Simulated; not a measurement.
# Simulated STM of 1T-SiSSe on Al(111)

What would an STM show on 1T-SiSSe on Al(111) at several biases?

Program: an electronic-structure code. Level of theory: plane-wave DFT, PBE-D3(BJ), built-in PAW, in the first sound run; inputs show where later runs differ. Results are calculated unless marked as measured.

### Step 1. The starting structure

The cell holds 25 atoms: 16 Al, 3 Se, 3 Si and 3 S. Cell: a = 5.898 Å, b = 5.898 Å, c = 28.938 Å, α = 90.0°, β = 90.0°, γ = 120.0°. Vacuum lies along c.

### Step 2. Relaxation

The structure is relaxed first, because levels and dipoles at a surface follow the positions of the outer atoms.

Contents of input.yaml:

```yaml
crystal:
  lattice:
    - [5.8976329998, 0.0, 0.0]
    - [-2.9488164999, 5.1075, 0.0]
    - [0.0, 0.0, 28.9384491683]
  atoms:
    - { symbol: Al, position: [0.0, 0.0, 0.2937268667] }
    - { symbol: Al, position: [0.0, 0.5, 0.2937268667] }
    - { symbol: Al, position: [0.5, 0.0, 0.2937268667] }
    - { symbol: Al, position: [0.5, 0.5, 0.2937268667] }
    - { symbol: Al, position: [0.33333333, 0.16666667, 0.3745283145] }
    - { symbol: Al, position: [0.33333333, 0.66666667, 0.3745283145] }
    - { symbol: Al, position: [0.83333333, 0.16666667, 0.3745283145] }
    - { symbol: Al, position: [0.83333333, 0.66666667, 0.3745283145] }
    - { symbol: Al, position: [0.16666667, 0.33333333, 0.4553297623] }
    - { symbol: Al, position: [0.16666667, 0.83333333, 0.4553297623] }
    - { symbol: Al, position: [0.66666667, 0.33333333, 0.4553297623] }
    - { symbol: Al, position: [0.66666667, 0.83333333, 0.4553297623] }
    - { symbol: Al, position: [0.0, 0.0, 0.5361312101] }
    - { symbol: Al, position: [0.0, 0.5, 0.5361312101] }
    - { symbol: Al, position: [0.5, 0.0, 0.5361312101] }
    - { symbol: Al, position: [0.5, 0.5, 0.5361312101] }
    - { symbol: Se, position: [0.5, 0.5, 0.639799516] }
    - { symbol: Se, position: [0.83333333, 0.16666667, 0.639799516] }
    - { symbol: Se, position: [0.16666667, 0.83333334, 0.639799516] }
    - { symbol: Si, position: [0.5, 0.16666667, 0.6753652161] }
    - { symbol: Si, position: [0.83333333, 0.83333334, 0.6753652161] }
    - { symbol: Si, position: [0.16666667, 0.5, 0.6753652161] }
    - { symbol: S, position: [0.5, 0.83333334, 0.7062731333] }
    - { symbol: S, position: [0.83333333, 0.5, 0.7062731333] }
    - { symbol: S, position: [0.16666667, 0.16666667, 0.7062731333] }
kpoints:
  mp_grid: { grid: [6, 6, 1] }
hamiltonian:
  xc: pbe
  dispersion: d3bj
scf:
  occupations: { method: fermi_dirac, width: 0.1 }
  convergence: { dr2_threshold: 1.0e-08 }
efield:
  axis: 3
  dipole_correction: true
  ramp_position: 0.97
  ramp_width: 0.06
relax:
  f_tol: 0.015
  max_steps: 90
  constraints: [{ sites: [0, 1, 2, 3, 4, 5, 6, 7] }]
output:
  write_potential: true
  write_density: true
  volumetric_format: npy
```

Started as:

```console
dft run input.yaml --threads 4 --pin off --max-ram 6144MiB --backend cpu --events-out ev --progress --plain --runs-dir out
```

Numbers of over 12 decimals in the logs are rounded to 6 here.

The program printed:

```text
Engine: dft, x86_64-unknown-linux-gnu
Pseudopotentials: kind: paw
Pseudopotential: Al, paw, valence charge 3, recommended cutoff 420 eV (normal), Al.paw
Pseudopotential: Se, paw, valence charge 16, recommended cutoff 420 eV (normal), Se.paw
Pseudopotential: Si, paw, valence charge 4, recommended cutoff 420 eV (normal), Si.paw
Pseudopotential: S, paw, valence charge 6, recommended cutoff 420 eV (normal), S.paw
Functional definition: PBE
  parameter kappa = 0.804
  parameter beta = 0.066725
  exchange = pbe_x(kappa = kappa, mu = beta*pi^2/3)
  correlation = pbe_c(beta = beta)
Crystal: 25 atoms, lattice volume = 871.689 Å³
Basis set: ecut = 420 eV, 16849 PW (Γ), exchange–correlation on 80×80×400 points (8 copies of the dense FFT grid, shifted against one another)
Bands: 88, of which v1, the nominal top of the filled ones, is band 63 counted from 1 (62 counted from 0)
Symmetry: 3 space group operations
Space group: P3 (ITA 143), of the structure as read, at distance tolerance 9.6e-5 Å
k-points: 8 of 36 (time reversal used)
Non-local potential: Al, projectors of the file, l = 0: 2, l = 1: 2, l = 2: 1
Non-local potential: Se, projectors of the file, l = 0: 2, l = 1: 2, l = 2: 3, l = 3: 1
Non-local potential: Si, projectors of the file, l = 0: 2, l = 1: 2, l = 2: 2
Non-local potential: S, projectors of the file, l = 0: 2, l = 1: 2, l = 2: 2
PAW form: soft (Blöchl's): semilocal exchange-correlation on the pseudo side does not see the compensation charge
PAW one-centre angular grid: Al, 110 points (default); XC on 64 Gauss nodes
PAW one-centre angular grid: Se, 590 points (default); XC on 64 Gauss nodes
PAW one-centre angular grid: Si, 110 points (default); XC on 64 Gauss nodes
PAW one-centre angular grid: S, 110 points (default); XC on 64 Gauss nodes
Initial density: superposition of atomic densities (neutral atoms: chi_scale 0, normalization atom), corrected by the library's trained network
Initial wavefunctions: pseudopotential atomic-orbital guess
Functional: x = pbe(κ = 0.804, μ = 0.219515), c = pbe(β = 0.066725)
SCF iter   1: F=—  HF=-29621.408160 eV  |F-HF|=—  |Δ(HF+E_count)|=         —  Δρ=2.58e-3  dr2=2.51e-1  ethr=1.77e-3  p=-0.024 e·Å  D=-5.06e-3 V/Å  ΔV_dip=0.15 eV  dr2_dipole=7.58e-3  V_vac-E_F(+/−)=4.08/3.93 eV  ⟨swp⟩=8.9  Hψ=4051  notcnv=0  defer=12
efield: sawtooth ramp at fractional position 0.9700 (set: `efield.ramp_position`, or a place that a band, a saddle search or an elastic batch's reference lends), width 0.0600; the density the first Hamiltonian is built on has a dipole p = -0.024 e·Å; the dipole correction subtracts the counter field D = -5.06e-3 V/Å, which shifts the + side's vacuum level by +0.15 eV against the − side's; the planar-averaged density in the ramp window peaks in size at 2.8e-5 e/Å³
preconditioner: auto → LDOS  [metal: Δε(μ)=0.047 eV  Ē_g=7.728 eV  σ=0.100 eV  W_gap=0.12  n_scr=108 (ndim 8)  ℏωp=12.0 eV  f_vac=0.449  D(μ)=7.57/eV (n_scr^D=28)  β→1.0]
SCF iter   2: F=—  HF=-29621.396808 eV  |F-HF|=—  |Δ(HF+E_count)|=   1.14e-2  Δρ=1.99e-3  dr2=2.11e-1  ethr=1.99e-4  p=-0.127 e·Å  D=-2.65e-2 V/Å  ΔV_dip=0.77 eV  dr2_dipole=1.28e-4  V_vac-E_F(+/−)=4.72/3.95 eV  ⟨swp⟩=3.2  Hψ=1490  notcnv=0  defer=29
SCF iter   3: F=—  HF=-29621.363468 eV  |F-HF|=—  |Δ(HF+E_count)|=   3.33e-2  Δρ=4.20e-4  dr2=4.32e-3  ethr=1.67e-4  p=-0.076 e·Å  D=-1.58e-2 V/Å  ΔV_dip=0.46 eV  dr2_dipole=1.45e-3  V_vac-E_F(+/−)=4.41/3.95 eV  ⟨swp⟩=2.5  Hψ=1142  notcnv=0  defer=29
SCF iter   4: F=—  HF=-29621.363384 eV  |F-HF|=—  |Δ(HF+E_count)|=   8.43e-5  Δρ=1.62e-4  dr2=7.96e-4  ethr=3.43e-6  p=-0.087 e·Å  D=-1.80e-2 V/Å  ΔV_dip=0.52 eV  dr2_dipole=1.35e-4  V_vac-E_F(+/−)=4.47/3.95 eV  ⟨swp⟩=2.6  Hψ=1112  notcnv=0  defer=29
SCF iter   5: F=—  HF=-29621.363306 eV  |F-HF|=—  |Δ(HF+E_count)|=   7.84e-5  Δρ=3.66e-5  dr2=2.57e-5  ethr=6.32e-7  p=-0.086 e·Å  D=-1.78e-2 V/Å  ΔV_dip=0.52 eV  dr2_dipole=7.73e-6  V_vac-E_F(+/−)=4.46/3.95 eV  ⟨swp⟩=2.0  Hψ=1025  notcnv=0  defer=29
SCF iter   6: F=—  HF=-29621.363219 eV  |F-HF|=—  |Δ(HF+E_count)|=   8.62e-5  Δρ=1.23e-5  dr2=2.08e-6  ethr=2.04e-8  p=-0.086 e·Å  D=-1.79e-2 V/Å  ΔV_dip=0.52 eV  dr2_dipole=1.91e-7  V_vac-E_F(+/−)=4.46/3.94 eV  ⟨swp⟩=3.0  Hψ=1551  notcnv=0  defer=29
SCF iter   7: F=—  HF=-29621.363158 eV  |F-HF|=—  |Δ(HF+E_count)|=   6.14e-5  Δρ=4.74e-6  dr2=2.18e-7  ethr=1.65e-9  p=-0.086 e·Å  D=-1.79e-2 V/Å  ΔV_dip=0.52 eV  dr2_dipole=1.12e-8  V_vac-E_F(+/−)=4.46/3.94 eV  ⟨swp⟩=2.0  Hψ=1043  notcnv=0  defer=26
SCF iter   8: F=—  HF=-29621.363158 eV  |F-HF|=—  |Δ(HF+E_count)|=   3.62e-7  Δρ=1.48e-6  dr2=3.57e-8  ethr=1.73e-10  p=-0.086 e·Å  D=-1.79e-2 V/Å  ΔV_dip=0.52 eV  dr2_dipole=4.63e-10  V_vac-E_F(+/−)=4.46/3.94 eV  ⟨swp⟩=2.0  Hψ=1072  notcnv=0  defer=26
SCF iter   9: F=-29621.363158 eV  HF=-29621.363158 eV  |F-HF|=9.46e-9  |Δ(HF+E_count)|=   2.79e-8  Δρ=3.36e-7  dr2=1.54e-9  ethr=7.94e-12  p=-0.086 e·Å  D=-1.79e-2 V/Å  ΔV_dip=0.52 eV  dr2_dipole=1.19e-11  V_vac-E_F(+/−)=4.46/3.94 eV  ⟨swp⟩=10.0  Hψ=4859  notcnv=0
SCF 1 converged in 9 iterations: F = -29621.363158 eV  dr2 = 1.54e-9
  greatest PAW one-centre occupation: 1.000 electrons in one spin orbital (limit 2), on the Se atom at site 16 (counted from 0), in its partial waves of l = 2
relax step   1: F+E_penalty+E_count = -29621.36315849 eV  Δ(F+E_penalty+E_count) = +0.000e0 eV  max|allowed force component| = 6.876e0 eV/Å  Δτ_max = 0.0000 Å  (9 SCF iters, accepted)
Initial density: handed on by an earlier stage of this run
Initial wavefunctions: those handed on with the density
iter 1 solved again at ethr=3.39e-4 eV; its pass at ethr=3.10e-3 eV (dr2=4.27e-1 eV) is discarded
SCF iter   1: F=—  HF=-29626.679861 eV  |F-HF|=—  |Δ(HF+E_count)|=         —  Δρ=5.86e-3  dr2=4.34e-1  ethr=3.39e-4  p=-0.086 e·Å  D=-1.79e-2 V/Å  ΔV_dip=0.52 eV  dr2_dipole=5.47e-2  V_vac-E_F(+/−)=4.50/3.98 eV  ⟨swp⟩=1.1  Hψ=3393  notcnv=0  defer=20
efield: sawtooth ramp at fractional position 0.9700 (set: `efield.ramp_position`, or a place that a band, a saddle search or an elastic batch's reference lends), width 0.0600; the density the first Hamiltonian is built on has a dipole p = -0.086 e·Å; the dipole correction subtracts the counter field D = -1.79e-2 V/Å, which shifts the + side's vacuum level by +0.52 eV against the − side's; the planar-averaged density in the ramp window peaks in size at 5.6e-6 e/Å³
preconditioner: auto → LDOS  [metal: Δε(μ)=0.093 eV  Ē_g=7.918 eV  σ=0.100 eV  W_gap=0.23  n_scr=108 (ndim 8)  ℏωp=12.2 eV  f_vac=0.443  D(μ)=7.65/eV (n_scr^D=28)  β→1.0]
[...]
efield: sawtooth ramp at fractional position 0.9700 (set: `efield.ramp_position`, or a place that a band, a saddle search or an elastic batch's reference lends), width 0.0600; the density the first Hamiltonian is built on has a dipole p = -0.116 e·Å; the dipole correction subtracts the counter field D = -2.40e-2 V/Å, which shifts the + side's vacuum level by +0.69 eV against the − side's; the planar-averaged density in the ramp window peaks in size at 4.8e-6 e/Å³
preconditioner: auto → LDOS  [metal: Δε(μ)=0.022 eV  Ē_g=7.952 eV  σ=0.100 eV  W_gap=0.06  n_scr=108 (ndim 8)  ℏωp=12.3 eV  f_vac=0.444  D(μ)=7.70/eV (n_scr^D=28)  β→1.0]
SCF iter   2: F=—  HF=-29629.129108 eV  |F-HF|=—  |Δ(HF+E_count)|=   2.84e-4  Δρ=2.12e-5  dr2=1.01e-5  ethr=2.34e-8  p=-0.115 e·Å  D=-2.39e-2 V/Å  ΔV_dip=0.69 eV  dr2_dipole=1.60e-8  V_vac-E_F(+/−)=4.81/4.12 eV  ⟨swp⟩=2.9  Hψ=1469  notcnv=0  defer=31
SCF iter   3: F=—  HF=-29629.129048 eV  |F-HF|=—  |Δ(HF+E_count)|=   6.02e-5  Δρ=8.40e-6  dr2=1.65e-6  ethr=7.99e-9  p=-0.115 e·Å  D=-2.40e-2 V/Å  ΔV_dip=0.69 eV  dr2_dipole=2.83e-8  V_vac-E_F(+/−)=4.81/4.12 eV  ⟨swp⟩=2.4  Hψ=1053  notcnv=0  defer=31
SCF iter   4: F=—  HF=-29629.129047 eV  |F-HF|=—  |Δ(HF+E_count)|=   4.00e-7  Δρ=1.43e-6  dr2=4.15e-8  ethr=1.31e-9  p=-0.115 e·Å  D=-2.40e-2 V/Å  ΔV_dip=0.69 eV  dr2_dipole=4.19e-9  V_vac-E_F(+/−)=4.81/4.12 eV  ⟨swp⟩=2.6  Hψ=1090  notcnv=0  defer=31
SCF iter   5: F=-29629.129047 eV  HF=-29629.129047 eV  |F-HF|=1.02e-8  |Δ(HF+E_count)|=   1.71e-8  Δρ=4.08e-7  dr2=2.23e-9  ethr=7.94e-12  p=-0.115 e·Å  D=-2.40e-2 V/Å  ΔV_dip=0.69 eV  dr2_dipole=1.92e-11  V_vac-E_F(+/−)=4.81/4.12 eV  ⟨swp⟩=9.8  Hψ=4686  notcnv=0
SCF 9 converged in 5 iterations: F = -29629.129047 eV  dr2 = 2.23e-9
relax step   9: F+E_penalty+E_count = -29629.12904741 eV  Δ(F+E_penalty+E_count) = -5.432e-5 eV  max|allowed force component| = 5.234e-3 eV/Å  Δτ_max = 0.0022 Å  (5 SCF iters, accepted)
NSCF: frozen V_eff on 8 k-points
the band table was solved once a step of the walk had ended and its energy, with any forces and stress, was formed, with the checks that follow a solve (4073 applications of the Hamiltonian). They found nothing against the state; the energy, forces and stress were not computed again (output.eigenvalues in the input reference)
WARN: The output density's exchange-correlation potential varies sharply where the density is thin. Do not read a vacuum level from v_tot or v_xc, or from such a field of the output density. On a cell that repeats whose density bears no net charge and no dipole along the vacuum's axis use v_es (v_loc + v_h of the components); under efield.dipole_correction with no amplitude use v_es + v_field, which holds any externa [...]
SCF converged after 5 iterations
Free energy (F): -29629.129047 eV
Harris-Foulkes:  -29629.129047 eV  (|F-HF|=1.02e-8)
Internal energy: -29628.874565 eV  (E = F + TS)
E sigma→0 (E₀):  -29629.001806 eV
Entropy (-TS):   -0.254483 eV (-10.179 meV/atom)
Fermi energy:    2.000352 eV
Dipole field:    D = -0.023957 V/Å  (p = -0.115409 e·Å, saw-weighted, corrected)
Work function:   Φ+ = 4.8124 eV   Φ− = 4.1191 eV
Levels:          The Fermi level and band energies are counted from a zero that moves with the ramp; work functions are not
--- Per-component energies (eV) ---
  E_band       = -1728.512658
  E_kinetic    = 1153.672588
  E_local      = -85396.457092  (includes V_loc(G=0)·N_el)
  E_nonlocal   = -1461.740609
  E_hartree    = 42274.081926
  E_xc         = -1400.696653
  E_vxc        = -1154.773774  (∫ρ·V_xc dr)
  E_paw        = -16548.041731  (= ΣΔE_a)
  E_vpaw       = 577.620213  (= ΣTr[D̂ρ^β])
  E_aug_tail   = -0.001842  (compensation charges beyond the density's cutoff)
  E_efield     = 0.001382  (sawtooth field / dipole correction)
  E_vefield    = 5.004563  (∫n·V_field dr)
  E_ewald      = 31757.714306
  E_disp       = -7.406841  (pairwise vdW)
  E_smearing   = -0.254483  (= −TS)
  E_closure    = -0.000000  (closes the sum)
  Σ components = -29629.129047   (vs F -29629.129047, Δ=0.00e0)
--- Forces (eV/Å), atoms counted from 1 ---
  atom   1  Al    -0.00639682    -0.01725551     0.16914551
  atom   2  Al     0.01814212     0.00308794     0.16914551
  atom   3  Al    -0.01174530     0.01416757     0.16914551
  atom   4  Al    -0.00000000     0.00000000     0.17346538
  atom   5  Al     0.00163645     0.02623435    -0.16694537
  atom   6  Al     0.02190139    -0.01453439    -0.16694537
  atom   7  Al     0.00000000     0.00000000    -0.18059203
  atom   8  Al    -0.02353784    -0.01169996    -0.16694537
  atom   9  Al    -0.00009419     0.00015807    -0.00075197
  atom  10  Al    -0.00000000    -0.00000000     0.00017505
  atom  11  Al    -0.00008980    -0.00016060    -0.00075197
  atom  12  Al     0.00018398     0.00000253    -0.00075197
  atom  13  Al    -0.00023625     0.00042097     0.00040409
  atom  14  Al    -0.00024645    -0.00041509     0.00040409
  atom  15  Al     0.00048270    -0.00000589     0.00040409
  atom  16  Al     0.00000000    -0.00000000     0.00219965
  atom  17  Se     0.00000000     0.00000000     0.00520712
  atom  18  Se     0.00000000     0.00000000    -0.00000661
  atom  19  Se     0.00000000    -0.00000000     0.00095648
  atom  20  Si    -0.00332433     0.00412383    -0.00488210
  atom  21  Si    -0.00190918    -0.00494087    -0.00488210
  atom  22  Si     0.00523351     0.00081704    -0.00488210
  atom  23  S      0.00080841    -0.00119563     0.00255601
  atom  24  S     -0.00143965    -0.00010229     0.00255601
  atom  25  S      0.00063124     0.00129792     0.00255601
  max |Σ_I F_I| component: 1.65e-5 eV/Å
--- Band table (eV; the first three rows and the last of 8) ---
  k-point 0: bands = [... 59 lower, 0.4740, 0.8030, 0.8030, 1.6566, 1.6566, 2.2499, 2.2499, 2.5478, ... 21 higher]
  k-point 1: bands = [... 59 lower, 0.7310, 0.8502, 1.1808, 1.2930, 1.6735, 1.9847, 2.3841, 2.7092, ... 21 higher]
  k-point 2: bands = [... 59 lower, 1.2069, 1.4728, 1.8263, 2.0069, 2.2030, 2.3243, 2.5461, 2.9021, ... 21 higher]
  k-point 7: bands = [... 59 lower, 1.2548, 1.5756, 1.6796, 1.8397, 2.1495, 2.2922, 2.4293, 3.7101, ... 21 higher]
--- Relaxed structure (9 steps of the walk, 9 accepted, 0 SCFs on fresh bases) ---
  F+E_penalty+E_count = -29629.12904741 eV   max|allowed force component| = 5.234e-3 eV/Å
  atoms:
    - { symbol: Al, position: [0, -2.294460942098348e-17, 0.2937268667] }
    - { symbol: Al, position: [-5.551115123125783e-17, 0.500000, 0.2937268667] }
    - { symbol: Al, position: [0.500000, -2.294460942098348e-17, 0.2937268667] }
    - { symbol: Al, position: [0.5, 0.500000, 0.2937268667] }
    - { symbol: Al, position: [0.333333, 0.166667, 0.374528] }
    - { symbol: Al, position: [0.333333, 0.666667, 0.374528] }
    - { symbol: Al, position: [0.833333, 0.166667, 0.374528] }
    - { symbol: Al, position: [0.833333, 0.666667, 0.374528] }
    - { symbol: Al, position: [0.165365, 0.331232, 0.451368] }
    - { symbol: Al, position: [0.166667, 0.833333, 0.452039] }
    - { symbol: Al, position: [0.668768, 0.334132, 0.451368] }
    - { symbol: Al, position: [0.665868, 0.834635, 0.451368] }
    - { symbol: Al, position: [8.769024378216684e-5, -0.00102207, 0.530134] }
    - { symbol: Al, position: [0.00102207, 0.501110, 0.530134] }
    - { symbol: Al, position: [0.498890, -8.769024378218593e-5, 0.530134] }
    - { symbol: Al, position: [0.5, 0.500000, 0.530061] }
    - { symbol: Se, position: [0.5, 0.500000, 0.617713] }
    - { symbol: Se, position: [0.833333, 0.166667, 0.615002] }
    - { symbol: Se, position: [0.166667, 0.833333, 0.615427] }
    - { symbol: Si, position: [0.499612, 0.163129, 0.668654] }
    - { symbol: Si, position: [0.836871, 0.836483, 0.668654] }
    - { symbol: Si, position: [0.163517, 0.500388, 0.668654] }
    - { symbol: S, position: [0.499967, 0.830273, 0.712309] }
    - { symbol: S, position: [0.830306, 0.500033, 0.712309] }
    - { symbol: S, position: [0.169727, 0.169694, 0.712309] }
```

Wall time 69 s (4 threads of Intel Xeon Platinum 8559C (Emerald Rapids), shared host); peak memory 2 GiB; 4.3 min of CPU time.

Step by step:

```csv
step,energy less that of the first step (eV),largest force component (eV/Å)
1,0.0000,6.8761
2,-5.2089,3.7050
3,-7.5136,0.9281
4,-7.6604,0.9314
5,-7.7559,0.1005
6,-7.7642,0.0932
7,-7.7655,0.0330
8,-7.7658,0.0157
9,-7.7659,0.0052
```

The run keeps the 3 symmetry operations that it works with, so distortions that break them were not tested.

The atoms that moved most (Å):

```csv
atom,dx,dy,dz,length
Se18,0.000,0.000,-0.718,0.718
Se19,0.000,0.000,-0.705,0.705
Se17,0.000,0.000,-0.639,0.639
Si22,-0.020,0.002,-0.194,0.195
Si20,0.008,-0.018,-0.194,0.195
Si21,0.012,0.016,-0.194,0.195
Al16,0.000,0.000,-0.176,0.176
S23,0.009,-0.016,0.175,0.176
```

Final coordinates:

```cif
data_structure
_symmetry_space_group_name_H-M 'P 1'
_symmetry_Int_Tables_number 1
_cell_length_a 5.8976
_cell_length_b 5.8976
_cell_length_c 28.9384
_cell_angle_alpha 90.000
_cell_angle_beta 90.000
_cell_angle_gamma 120.000
_cell_volume 871.69
loop_
_atom_site_label
_atom_site_type_symbol
_atom_site_fract_x
_atom_site_fract_y
_atom_site_fract_z
_atom_site_occupancy
Al1 Al 0.00000 0.00000 0.29373 1
Al2 Al 0.00000 0.50000 0.29373 1
Al3 Al 0.50000 0.00000 0.29373 1
Al4 Al 0.50000 0.50000 0.29373 1
Al5 Al 0.33333 0.16667 0.37453 1
Al6 Al 0.33333 0.66667 0.37453 1
Al7 Al 0.83333 0.16667 0.37453 1
Al8 Al 0.83333 0.66667 0.37453 1
Al9 Al 0.16536 0.33123 0.45137 1
Al10 Al 0.16667 0.83333 0.45204 1
Al11 Al 0.66877 0.33413 0.45137 1
Al12 Al 0.66587 0.83464 0.45137 1
Al13 Al 0.00009 0.99898 0.53013 1
Al14 Al 0.00102 0.50111 0.53013 1
Al15 Al 0.49889 0.99991 0.53013 1
Al16 Al 0.50000 0.50000 0.53006 1
Se17 Se 0.50000 0.50000 0.61771 1
Se18 Se 0.83333 0.16667 0.61500 1
Se19 Se 0.16667 0.83333 0.61543 1
Si20 Si 0.49961 0.16313 0.66865 1
Si21 Si 0.83687 0.83648 0.66865 1
Si22 Si 0.16352 0.50039 0.66865 1
S23 S 0.49997 0.83027 0.71231 1
S24 S 0.83031 0.50003 0.71231 1
S25 S 0.16973 0.16969 0.71231 1
```

This step gave:

* energy at zero smearing: -29629.0018 eV
* work function, upper face: 4.812 eV
* work function, lower face: 4.119 eV
* dipole along the normal: -0.1154 e·Å
* step between the vacuum levels: 0.6933 eV

The relaxation took 9 steps and lowered the energy by 7.8 eV; the largest force on the free atoms ends at 0.0052 eV/Å.

The work function of the upper face is 4.81 eV.

[end of part 1 of 3]

[Logs are printed without paths, hosts, clocks, repeated set-up lines and the standing remarks that a program may print on its own settings, such as how far it seeks lower states.]

[Hosts, paths, dates, database ids (printed as entryN), source tags and the programs' standing remarks are cut or masked in the printed files.]
